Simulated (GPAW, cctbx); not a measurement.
# By hand: from a DFT structure factor to an extinction distance in Ag3SI

Ag3SI, Pm-3m (no. 221), a = 4.9908 Å, b = 4.9908 Å, c = 4.9908 Å, α = 90.00°, β = 90.00°, γ = 90.00°.

```csv
atom,mult.,x,y,z
I1,1,0,0,0
Ag1,3,0,1/2,1/2
S1,1,1/2,1/2,1/2
```

The structure was built from the perovskite structure type, with a starting volume within about 10 % of a database entry's, and then relaxed; it need not be the stable form.

A DFT run (GPAW, PBE, 450 eV, 4×4×4 k-points, Fermi–Dirac width 0.05 eV) gives the static X-ray structure factor of 011 as 17.842 e for the conventional cell; superposed free atoms give 17.561 e. **Problem.** Find the Fourier component V of the crystal potential and the two-beam extinction distance at 80 kV in both cases.

**1. Geometry**

The cell volume is Ω = 124.31 Å³ and d(011) = 3.5290 Å, so g = 1/d = 0.2834 Å⁻¹.

**2. The nuclei**

Electrons feel nuclei as well as electrons, so the nuclear charges are summed with the same phases.

Phase sums Σ exp(2πi h·x), turned so that the total is real and positive: I +1.000, Ag -1.000, S +1.000. Then F_Z = 53 × (+1.000) + 47 × (-1.000) + 16 × (+1.000) = 22.00 e. The electron term has the same sign for this reflection.

**3. Mott–Bethe**

Poisson's equation, term by term, gives V = (e/4πε₀)(F_Z − F)/(πΩg²), with e/4πε₀ = 14.3996 V Å.

The prefactor is 14.3996 × 3.5290²/(π × 124.31) = 0.45919 V per electron. Free atoms: (22.00 − 17.561) × 0.45919 = 2.038 V. Crystal: (22.00 − 17.842) × 0.45919 = 1.909 V. F changes by +1.60 % and V by -6.3 %: the same 0.28 e is measured against F_Z − F = 4.4 e in place of F = 17.6 e.

**4. Extinction distance**

In the two-beam case ξ = 1/(λU) with U = 2γm₀eV/h², that is ξ = 150.41 V Å²/(γλV).

At 80 kV, λ = 0.04176 Å and γ = 1.1566. Free atoms: ξ = 1528 Å. Crystal: ξ = 1631 Å. The thickness fringes go as sin²(πt/ξ), so the two patterns slip by a quarter of a period when t|1/ξ₁ − 1/ξ₀| = 1/4, at t ≈ 603 nm. Thermal motion, absorption and many-beam coupling, left out here, change a real pattern.

**5. Answer**

V(011) is 1.91 V against 2.04 V, and ξ is 1631 against 1528 Å. Limits: static atoms, two beams.

Wall times of the underlying runs (Ag3SI), on shared hosts:

| program | run | level | atoms | k-mesh | cutoff | hardware | wall time |
| --- | --- | --- | --- | --- | --- | --- | --- |
| GPAW | relaxation | PBE | 5 | 3×3×3 | 570 eV | 4 MPI ranks of Arm Neoverse V2 | 15 s |
| GPAW | SCF and density | PBE | 5 | 4×4×4 | 450 eV | 4 MPI ranks of Arm Neoverse V2 | 8.2 s |
| cctbx | structure factors | – | – | – | – | 1 thread of Arm Neoverse V2 | 0.3 s |

Each time is that of one step. Some steps read the files of earlier runs, which need not all be listed here.

[Outputs are excerpts: Python notices, other lines and further rows are left out; steps that failed or that the build refused (PBEsol, TPSS) are not shown.]

[Logs are printed without paths, hosts, clocks, repeated set-up lines and the standing remarks that a program may print on its own settings, such as how far it seeks lower states.]
